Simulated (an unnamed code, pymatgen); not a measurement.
## Powder indexing, worked

A single-phase powder gives the lines below with Cu Kα (mean) X-rays, λ = 1.54184 Å. It contains Zn and Fe.

The pattern is calculated, not measured: kinematic powder X-ray diffraction, neutral independent atoms without anomalous dispersion, Lorentz-polarisation factor of an unpolarised beam without monochromator (pymatgen; no thermal factor). Listed are lines of intensity 1 or more between 0° and 80°.

| 2θ (°) | I |
| --- | --- |
| 26.588 | 23.5 |
| 30.796 | 23.6 |
| 44.111 | 100.0 |
| 52.249 | 9.8 |
| 54.761 | 6.1 |
| 64.152 | 15.2 |
| 70.717 | 3.6 |
| 72.844 | 7.5 |

Find the lattice, the cell and the symmetry.

Take 1/d² = (2 sin θ/λ)² for each line. The values are whole multiples N of one number, 0.029657 Å⁻², so the metric is cubic with N = h² + k² + l².

```
2θ (°)  1/d² (Å⁻²)   N  hkl  a = d√N (Å)
26.588     0.08897   3  111       5.8069
30.796     0.11863   4  200       5.8068
44.111     0.23725   8  220       5.8068
52.249     0.32623  11  311       5.8068
54.761     0.35588  12  222       5.8068
64.152     0.47451  16  400       5.8068
70.717     0.56347  19  331       5.8068
72.844     0.59314  20  420       5.8068
```

Cell: a = 5.8068 Å; volume 195.8 Å³.

All indices obey h, k, l all odd or all even, so the lattice is face-centred (F). The space group sets no further condition on zones or rows. Absences alone leave F23, Fm-3, F432, F-43m and Fm-3m; intensities must choose among them.

The lines alone don't give the cell's content. In the model, 4 formula units of Zn2Fe fill the cell, 16.3 Å³ a site, density 6.33 g/cm³.

The structure behind the pattern is Zn2Fe in Fm-3m (no. 225):

| site | atom | x | y | z |
| --- | --- | --- | --- | --- |
| 8c | Zn | 1/4 | 3/4 | 3/4 |
| 4a | Fe | 0 | 0 | 0 |

The structure is made up (other elements in a known structure type) and was relaxed with DFT (PBE) in that symmetry; it need not be stable.

Measured cost of the runs behind these results (Zn2Fe), all on 4 threads of AMD EPYC 9R14 (Zen 4), shared host:

| program | run | level | atoms | k-mesh | cutoff | wall time |
| --- | --- | --- | --- | --- | --- | --- |
| pymatgen | X-ray powder pattern | – | – | – | – | 1 s |
| unnamed code | cell relaxation | PBE, spin-polarised | 3 | 9×9×9 | 420 eV | 9.9 s |

[Logs are printed without paths, hosts, clocks, repeated set-up lines and the standing remarks that a program may print on its own settings, such as how far it seeks lower states.]

[A formula made up here can match a known compound.]
